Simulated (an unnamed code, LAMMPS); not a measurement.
# Glassy nearly rigid 61SiO2-11SrO-15BaO-13ZnO (mol %) at 1500 K (120 atoms): cheaper and dearer calculations compared, part 3 of 4

Aim: see how far forces, energy, pressure and gap of glassy nearly rigid 61SiO2-11SrO-15BaO-13ZnO (mol %) at 1500 K (120 atoms) move when the settings change, and what each change costs. A setting counts as converged where the r.m.s. difference of forces stays under 1 % of the r.m.s. force.

unnamed code; Kohn-Sham DFT, PBE, PAW (set soft_2), plane waves.

The cell: 28 Si, 5 Sr, 7 Ba, 6 Zn and 74 O. The starting topology of bonds comes from the classical model. Only the Γ point is sampled in the main run, in a cell whose shortest periodic width is 12 Å. The levels lack spin–orbit coupling.

So far. Step 9 (Cutoff 300 eV): Forces differ from the reference by 43 meV/Å r.m.s., 1.5 % of their size, over a tolerance of 1 %; the energy by +277 meV/atom, the pressure by -0.078 GPa and the gap by -0.0062 eV. The setting is coarser than the default on purpose. Step 10 (Functional PBEsol): Forces differ from the reference by 70 meV/Å r.m.s., 2.4 % of their size; the pressure by -2.9 GPa and the gap by -0.0096 eV.

**11. Dispersion D4**

Semilocal functionals miss long-range dispersion, so a term for it is added. Such a term doesn't depend on the density, so the levels stay.

This step: Kohn-Sham DFT, PBE+D4, PAW (set soft_2), plane waves (unnamed code).

File input.yaml:

```yaml
crystal:
  lattice:
    - [12.2684, 0.0, 0.0]
    - [0.0, 12.2684, 0.0]
    - [0.0, 0.0, 12.2684]
  atoms:
    [... the 120 atom lines of step 3 ...]
kpoints:
  mp_grid: { grid: [1, 1, 1] }
hamiltonian:
  xc: pbe
  dispersion: d4
scf:
  occupations: { method: fermi_dirac, width: 0.129 }
output:
  forces: true
  stress: true
  populations: true
  dos:
    method: { smearing: { sigma: 0.1 } }
    de: 0.1
    projected: { site_lists: { Ba: [Ba], O: [O], Si: [Si], Sr: [Sr], Zn: [Zn] } }
  eigenvalues: true
```

On the command line:

```
dft run input.yaml --threads 4 --pin off --max-ram 15872MiB --backend cpu --events-out ev --progress --plain --runs-dir out
```

Numbers of over 12 decimals in the logs are rounded to 6 here.

The log of the run:

```text
[...]
Crystal: 120 atoms, lattice volume = 1846.562 Å³
Basis set: ecut = 420 eV, 36137 PW (Γ), exchange–correlation on 180×180×180 points (8 copies of the dense FFT grid, shifted against one another)
Bands: 500, of which v1, the nominal top of the filled ones, is band 374 counted from 1 (373 counted from 0)
Symmetry: 1 space group operations
[...]
k-points: 1
[...]
SCF iter   1: F=—  HF=-139195.437851 eV  |F-HF|=—  |Δ(HF+E_count)|=         —  Δρ=3.03e-3  dr2=3.05e-1  ethr=1.77e-3  ⟨swp⟩=8.0  Hψ=2594  notcnv=0  defer=64
[...]
SCF iter   9: F=—  HF=-139195.403728 eV  |F-HF|=—  |Δ(HF+E_count)|=   8.52e-7  Δρ=3.79e-6  dr2=2.79e-7  ethr=3.46e-10  ⟨swp⟩=2.0  Hψ=708  notcnv=0  defer=65
SCF iter  10: F=-139195.403729 eV  HF=-139195.403729 eV  |F-HF|=3.73e-9  |Δ(HF+E_count)|=   2.07e-7  Δρ=2.25e-6  dr2=8.89e-8  ethr=1.34e-11  ⟨swp⟩=18.0  Hψ=3548  notcnv=0
WARN: dispersion: an atom stands within reach of a switch of its C6 between two reference coordination numbers of its element: through that C6 alone, e_disp changes by 0.025 eV or more while the distances to its neighbours run over a stretch of 0.05 Å that contains this geometry (sites counted from 0 in the run's list of atoms or, [...]
SCF 1 converged in 10 iterations: F = -139195.403729 eV  dr2 = 8.89e-8
[...]
SCF converged after 10 iterations
Free energy (F): -139195.403729 eV
[...]
Internal energy: -139195.381181 eV  (E = F + TS)
E sigma→0 (E₀):  -139195.392455 eV
Entropy (-TS):   -0.022548 eV (-0.188 meV/atom)
Fermi energy:    6.137609 eV
[...]
Σ components = -139195.403729   (vs F -139195.403729, Δ=0.00e0)
--- Forces (eV/Å), atoms counted from 1 ---
  atom   1  Si    -0.90812074    -2.78778478     0.24427832
  atom   2  Si     3.69417404    -4.36144902    -4.07179522
  atom   3  Si     3.67945514    -4.74733427     7.96073647
  atom   4  Si     2.02816120    -6.99135334    -4.46668132
[...]
atom 120  O      1.71609737    -0.41059234    -0.02365032
  max |Σ_I F_I| component: 8.10e-5 eV/Å
--- Stress (GPa, compression-positive) ---
        4.123035       0.800620       0.789188
        0.800621       4.296573      -0.374379
        0.789188      -0.374377       4.222844
  P = ⅓ Tr σ = 4.2142 GPa (42.142 kbar)
--- Band table (eV) ---
[...]
--- Löwdin populations: 120 sites ---
  site symbol       q [e]
     0     Si      2.4598
     1     Si      2.2762
     2     Si      2.3700
[...]
119      O      6.7809
  spilling = 0.013487 (of n_electrons = 748.000000)
```

Wall time 42 s (4 threads of Arm Neoverse V2, shared host); peak memory 2.9 GiB; 2.7 min of CPU time.

The program notes that the dispersion model switches parameters near this geometry.

Forces differ from the reference by 12 meV/Å r.m.s., 0.42 % of their size; the pressure by -1.7 GPa. The program warns that the dispersion model switches parameters near this geometry, so part of the change in forces and pressure may be an artefact.

**12. Charge -1 (smearing 0.025 eV, spin polarised)**

One electron is added with the atoms held, which probes the frontier levels; spin is allowed. Besides, the occupations change to fermi-dirac smearing of 0.025 eV.

This step: Kohn-Sham DFT, PBE, PAW (set soft_2), plane waves (unnamed code).

input.yaml, the sections that differ from step 11:

```yaml
total_charge: -1
hamiltonian:
  xc: pbe
scf:
  occupations: { method: fermi_dirac, width: 0.025 }
  lower_state_search: "off"
output:
  forces: true
  stress: true
  populations: intrinsic
  dos:
    method: { smearing: { sigma: 0.15 } }
    de: 0.1
    projected: { site_lists: { Ba: [Ba], O: [O], Si: [Si], Sr: [Sr], Zn: [Zn] } }
  eigenvalues: true
  write_density: true
  write_potential: true
  volumetric_format: npy
magnetization:
  spin_polarized: true
# crystal, kpoints: as in step 11
```

The log of the run:

```text
[...]
Crystal: 120 atoms, lattice volume = 1846.562 Å³
Basis set: ecut = 420 eV, 36137 PW (Γ), exchange–correlation on 180×180×180 points (8 copies of the dense FFT grid, shifted against one another)
Bands: 495, of which v1, the nominal top of the filled ones, is band 375 counted from 1 (374 counted from 0)
Symmetry: 1 space group operations
[...]
k-points: 1
[...]
SCF iter   1: F=—  HF=-139237.250491 eV  |F-HF|=—  |Δ(HF+E_count)|=         —  Δρ=4.92e-2 (↑4.92e-2 ↓4.92e-2)  dr2=4.06e2  dr2_m=0.00e0  M=0.000 μB ∫|m|=0.000 μB  β_m=0.30  ethr=3.10e-3  ⟨swp⟩=9.0  Hψ=2761  notcnv=0  defer=83
[...]
spin=Collinear: Kerker preconditioning applied to the charge; magnetization (m = ρ↑ − ρ↓) channel mixes plain (no charge-response kernel on spin).
SCF iter   2: F=—  HF=-139208.557292 eV  |F-HF|=—  |Δ(HF+E_count)|=    2.87e1  Δρ=3.06e-2 (↑3.06e-2 ↓3.06e-2)  dr2=1.16e2  dr2_m=0.00e0  M=0.000 μB ∫|m|=0.000 μB  β_m=0.38  ethr=3.10e-3  ⟨swp⟩=3.0  Hψ=950  notcnv=0  defer=109
[...]
spin=Collinear: Resta preconditioning applied to the charge; magnetization (m = ρ↑ − ρ↓) channel mixes plain (no charge-response kernel on spin).
SCF iter   3: F=—  HF=-139185.116246 eV  |F-HF|=—  |Δ(HF+E_count)|=    2.34e1  Δρ=2.17e-2 (↑2.17e-2 ↓2.17e-2)  dr2=9.45e1  dr2_m=0.00e0  M=0.000 μB ∫|m|=0.000 μB  β_m=0.41  ethr=3.10e-3  ⟨swp⟩=4.0  Hψ=1144  notcnv=0  defer=109
SCF iter   4: F=—  HF=-139173.944003 eV  |F-HF|=—  |Δ(HF+E_count)|=    1.12e1  Δρ=9.86e-3 (↑9.86e-3 ↓9.86e-3)  dr2=1.89e1  dr2_m=0.00e0  M=0.000 μB ∫|m|=0.000 μB  β_m=0.49  ethr=3.10e-3  ⟨swp⟩=3.0  Hψ=877  notcnv=0  defer=108
[...]
SCF iter  19: F=—  HF=-139168.147376 eV  |F-HF|=—  |Δ(HF+E_count)|=   8.77e-8  Δρ=1.19e-6 (↑1.16e-6 ↓1.19e-6)  dr2=1.05e-7  dr2_m=2.13e-9  M=0.967 μB ∫|m|=1.021 μB  β_m=0.73  ethr=1.34e-11  ⟨swp⟩=26.5  Hψ=10387  notcnv=0
SCF iter  20: F=-139168.147376 eV  HF=-139168.147376 eV  |F-HF|=2.46e-8  |Δ(HF+E_count)|=   1.54e-8  Δρ=7.89e-7 (↑7.89e-7 ↓7.26e-7)  dr2=4.34e-8  dr2_m=4.39e-10  M=0.967 μB ∫|m|=1.021 μB  ethr=1.34e-11  ⟨swp⟩=8.5  Hψ=5933  notcnv=0
SCF 1 converged in 20 iterations: F = -139168.147376 eV  dr2 = 4.34e-8
[...]
SCF converged after 20 iterations
Magnetization: 0.9668 μB (374.9834 up, 374.0166 down)
Absolute magnetization: 1.0186 μB (∫|ρ↑−ρ↓|, with the PAW one-centre terms)
[...]
Per-site moments (μB) at R_I (Å): [(9.773196081652725e-5, 0.642172), (0.00125642, 0.631485), (0.00020604, 0.602161), (0.000309509, 0.608286), (0.000165789, 0.640216), [...]
Free energy (F): -139168.147376 eV
[...]
Internal energy: -139168.143147 eV  (E = F + TS)
E sigma→0 (E₀):  -139168.145262 eV
Entropy (-TS):   -0.004228 eV (-0.035 meV/atom)
Fermi energy:    6.983273 eV
[...]
Σ components = -139168.147376   (vs F -139168.147376, Δ=0.00e0)
--- Forces (eV/Å), atoms counted from 1 ---
  atom   1  Si    -0.95464629    -2.80099030     0.18259228
  atom   2  Si     3.74998668    -4.37306849    -3.96462167
  atom   3  Si     3.62282301    -4.73303072     8.11914423
  atom   4  Si     2.22268389    -6.85557353    -4.38131822
[...]
atom 120  O      1.70315554    -0.42014720    -0.03884737
  max |Σ_I F_I| component: 3.88e-5 eV/Å
--- Stress (GPa, compression-positive) ---
        6.041632       0.806488       0.795848
        0.806489       6.056510      -0.313576
        0.795848      -0.313575       5.904226
  P = ⅓ Tr σ = 6.0008 GPa (60.008 kbar)
--- Band table (eV) ---
[...]
--- intrinsic populations: 120 sites ---
  site symbol       q [e]    m [muB]
     0     Si      2.4842     0.0002
     1     Si      2.3039     0.0085
     2     Si      2.3944     0.0006
[...]
119      O      6.8791     0.0017
  spilling = 0.000000 (of n_electrons = 749.000000)
```

The job ended after 1.9 min (4 threads; peak memory 4.8 GiB; 7.6 min of CPU time).

The program notes that spin was on with no starting moments.

Keys that differ from the reference: magnetization.spin_polarized = true, scf.lower_state_search = "off", scf.occupations.width = 0.025 and total_charge = -1.

Forces differ from the reference by 117 meV/Å r.m.s., 4.0 % of their size. It took 2.7 times the reference's time (shared host, so rough). The charged cell sits on a uniform background.

The run gave:

| Item | Value |
| --- | --- |
| free energy | -139168.1474 eV |
| free energy per atom | -1159.7346 eV/atom |
| SCF cycles | 20 |
| pressure | 6.001 GPa |
| r.m.s. force component | 2.939 eV/Å |
| longest force | 15.39 eV/Å |
| Fermi energy | 6.983 eV |
| gap (highest filled to lowest empty level) | 0.204 eV |
| total moment | 0.9668 μB |
| absolute moment | 1.019 μB |

Length of the force by element:

```csv
element,coordination,atoms,mean length of the force (eV/Å),spread,least,most
Ba,all,7,1.50,0.842,0.281,2.91
O,all,74,3.81,3.07,0.475,15.4
Si,all,28,5.99,3.10,2.20,14.3
Sr,all,5,1.37,0.669,0.371,2.25
Zn,all,6,2.20,0.871,1.15,3.40
```

Intrinsic-atomic-orbital charges by element:

```csv
element,coordination,atoms,mean charge (e),spread,least,most
Ba,all,7,1.81,0.0126,1.79,1.83
O,all,74,-1.04,0.121,-1.25,-0.879
Si,all,28,1.64,0.0517,1.52,1.75
Sr,all,5,1.70,0.0958,1.54,1.78
Zn,all,6,1.45,0.0356,1.39,1.50
```

Density of states as counts of states in windows of 1 eV (from the Fermi level), total and the larger projections:

```csv
from (eV),to (eV),total up,total down,O p,Zn d,Si p,Ba p
-18,-17,7.3,7.5,0.3,0.0,0.8,0.1
-17,-15,0.0,0.0,0.0,0.0,0.0,0.0
-15,-14,6.0,5.9,0.4,0.0,0.1,11.3
-14,-13,15.2,15.2,2.6,0.0,0.3,26.4
-13,-12,4.7,4.8,5.0,0.0,0.5,2.1
-12,-11,5.2,5.1,7.1,0.0,0.9,0.1
-11,-10,7.2,7.2,10.0,0.2,1.7,0.1
-10,-9,13.9,13.9,19.4,1.6,3.8,0.1
-9,-8,24.7,24.5,22.8,20.0,3.8,0.2
-8,-7,29.7,29.7,32.7,19.1,3.5,0.2
-7,-6,33.8,33.8,48.1,10.3,4.0,0.3
-6,-5,40.1,40.1,67.4,4.0,3.5,0.2
-5,-4,35.5,35.5,63.4,2.0,1.9,0.2
-4,-3,38.4,38.4,70.6,1.6,1.4,0.2
-3,-2,16.1,16.2,30.0,0.7,0.5,0.1
-2,-1,2.6,2.6,5.0,0.0,0.1,0.0
-1,0,0.7,0.1,0.1,0.0,0.0,0.0
0,1,2.9,2.8,0.7,0.0,0.3,0.0
1,2,7.1,7.4,1.4,0.0,1.2,0.0
2,3,17.0,17.1,2.3,0.0,4.2,0.0
3,4,24.4,24.3,2.9,0.0,6.6,0.0
4,5,29.5,29.6,3.5,0.0,9.4,0.0
```

Between -26 and -18 eV lie 163 more states.

The levels nearest the highest filled one (over half full), pooled over k-points and spins:

```csv
level less the highest filled one (eV),occupation
-1.99,1
-1.72,1
-1.72,1
-1.46,1
-1.46,1
0,0.983
0.204,0.017
0.577,0
0.925,0
0.933,0
0.988,0
1.03,0
```

Spin density in the ac plane at fractional y = 0.110, with atoms of Si and Sr and O within 0.2 Å of it.

Ten even steps from '0' (-0.12 × 1e-2 e/Å³) to '9' (2.10 × 1e-2 e/Å³), each cell a mean:
```
00000000000000000000000000000000000
00000000111111110000000000000000000
00000001122211111111100000000000000
00000011233221111221110000000000000
00000001232211111111110000000000000
00000000000110000111100000000000000
00000013646951000000000000000000000
01000013655730000000000000000000000
10001000111110000000000000000000000
00035101244321000000000000000000000
00011012344321000000000000000000000
00000011233221000000000000000000000
00000011111111000000000000000000000
00000000100000000000000000000000000
00000000000000000011000000100000000
00000000000000000000000000100000000
00000000000000000000000000000000000
00000000000000000000000000000000000
00000000000000012000000000000000000
00000000000000011000012100000000000
00000000000000000000024100000000000
00000000000000001000000000000000000
00000000000000000000000000000000000
00000000000000000000000000000000000
```
Columns run along a (12.3 Å), rows up along c (12.3 Å). Atoms in or near the plane, at fractional coordinates: Si at (0.51, 0.08), Si at (0.97, 0.67), Si at (0.42, 0.33), Sr at (0.28, 0.71), O at (0.97, 0.26), O at (0.44, 0.20), O at (0.87, 0.58), O at (0.10, 0.61), O at (0.76, 0.38), O at (0.85, 0.08).

Electrostatic potential energy in the ac plane at fractional y = 0.110, with atoms of Si and Sr and O within 0.2 Å of it. With pseudopotentials it is smooth inside the atoms' cores, unlike the true potential.

Ten even steps from '0' (-45 eV) to '9' (11 eV), each cell a mean:
```
99999875446889999999999998999999999
99999987677899999999999998999999999
99999998888999999999999999999999999
99999999888899999999999999999999999
99999998877889999999999999999999999
89999987311378999999999999999999988
47999985000048999999999999999998632
05889986100168999999999999999997300
25313798655689988999999999999977521
87302799888899976788886689998412677
99878999999999998876663368777312799
99999999999999999876677675225778999
99999999999999999887889885114799999
99999999999998888634899986336899999
99999999999986335534899994015999999
99999999999972001678999997447999999
89999999999973002689998999999999865
49999988999987645899988999999999510
69998746999998411599999999999999732
57888777999999411588853589999998632
16898888999999875435621379999777400
47899888889999873000565788885114632
89999887677899874001689987775225888
99999875446889987667899988889889999
```
Columns run along a (12.3 Å; values clipped at the 3rd and 97th percentile), rows up along c (12.3 Å). Atoms in or near the plane, at fractional coordinates: Si at (0.51, 0.08), Si at (0.97, 0.67), Si at (0.42, 0.33), Sr at (0.28, 0.71), O at (0.97, 0.26), O at (0.44, 0.20), O at (0.87, 0.58), O at (0.10, 0.61), O at (0.76, 0.38), O at (0.85, 0.08).

Runs without a result: support functions high (refused); support functions high (refused).

**13. Cost against change**

Differences are against the plane-wave reference (Kohn-Sham DFT, PBE, PAW (set soft_2), plane waves), whose r.m.s. force component is 2.96 eV/Å. Energies are set beside the reference only for runs with its functional, potentials and electron count. The program adds a Pulay correction for the finite basis to its stress, so pressure follows the cutoff otherwise than in a code without one. Times are for 4 threads of Arm Neoverse V2, shared host. The reference's time includes grids, which some other runs skip.

```csv
run,"Δ force, r.m.s. (meV/Å)",share of r.m.s. force (%),Δ energy (meV/atom),Δ pressure (GPa),Δ gap (eV),cycles,time,host memory (GiB)
reference,-,-,-,-,-,10,43 s,2.9
functional revPBE,60.5,2.05,-,2.25,0.128,11,42 s,2.9
cutoff 200 eV,513,17.3,4478,1.75,-0.157,13,20 s,1.3
k-mesh 2×2×2,1.91,0.0646,-0.282,0.0021,-0.0057,10,6.6 min,12
cutoff 300 eV,43.3,1.46,277,-0.0778,-0.0062,11,26 s,1.9
functional PBEsol,69.8,2.36,-,-2.91,-0.0096,11,43 s,2.9
dispersion D4 ‡,12.5,0.421,-,-1.72,0,10,42 s,2.9
"charge -1 (smearing 0.025 eV, spin polarised)",117,3.97,-,-,-,20,1.9 min,4.8
```

‡ The program warns that the dispersion model switches parameters near this geometry, so part of these differences may be an artefact.

**14. The reference in detail**

With the settings judged, the reference run is read for its physics.

Length of the force by element:

```csv
element,coordination,atoms,mean length of the force (eV/Å),spread,least,most
Ba,all,7,1.57,0.801,0.349,2.88
O,all,74,3.84,3.08,0.528,15.5
Si,all,28,6.02,3.10,2.13,14.4
Sr,all,5,1.54,0.774,0.305,2.70
Zn,all,6,2.29,0.838,1.23,3.47
```

Löwdin charges by element (they lack the spilled electrons, 0.084 e an atom on average):

```csv
element,coordination,atoms,mean charge (e),spread,least,most
Ba,all,7,1.84,0.0098,1.83,1.86
O,all,74,-0.909,0.0969,-1.08,-0.779
Si,all,28,1.67,0.0519,1.54,1.77
Sr,all,5,1.79,0.0133,1.76,1.80
Zn,all,6,1.48,0.023,1.45,1.52
```

Density of states as counts of states in windows of 1 eV (from the Fermi level), total and the larger projections:

```csv
from (eV),to (eV),total,O p,Zn d,Si p,O s,Ba p
-18,-17,20.2,0.3,0.0,1.5,9.3,0.1
-17,-16,12.9,0.2,0.0,0.7,4.0,0.1
-16,-14,0.0,0.0,0.0,0.0,0.0,0.0
-14,-13,14.5,0.5,0.0,0.1,0.1,13.7
-13,-12,30.0,3.3,0.0,0.3,0.4,25.1
-12,-11,7.9,4.7,0.0,0.4,0.4,1.0
-11,-10,11.2,7.7,0.1,1.0,0.5,0.1
-10,-9,16.0,11.1,0.5,1.9,0.6,0.1
-9,-8,28.5,19.7,2.0,4.0,0.7,0.1
-8,-7,52.7,22.7,23.9,3.6,0.8,0.2
-7,-6,61.2,37.1,15.5,3.9,2.0,0.2
-6,-5,69.0,50.4,9.6,3.8,2.2,0.3
-5,-4,78.4,66.4,3.8,3.3,1.8,0.2
-4,-3,73.7,66.1,2.0,1.9,0.9,0.2
-3,-2,71.3,65.6,1.5,1.2,0.5,0.2
-2,-1,26.7,24.7,0.6,0.4,0.1,0.1
-1,0,4.9,4.7,0.0,0.1,0.0,0.0
0,1,2.0,0.1,0.0,0.0,0.2,0.0
1,2,7.9,0.9,0.0,0.4,0.6,0.0
2,3,15.7,1.4,0.0,1.5,0.9,0.0
3,4,37.0,2.4,0.0,4.5,1.9,0.0
4,5,51.3,3.1,0.0,7.2,2.3,0.0
```

Between -26 and -18 eV lie 145 more states.

The levels nearest the highest filled one (over half full), pooled over k-points and spins:

```csv
level less the highest filled one (eV),occupation
-0.676,2
-0.618,2
-0.451,2
-0.405,2
-0.193,2.00
0,1.99
1.32,0.013
1.91,0
2.27,0
2.45,0
2.59,0
2.71,0
```

[end of part 3 of 4]

[Logs are printed without paths, hosts, clocks, repeated set-up lines and the standing remarks that a program may print on its own settings, such as how far it seeks lower states.]

[Hosts, paths, dates, database ids (printed as entryN), source tags and the programs' standing remarks are cut or masked in the printed files.]
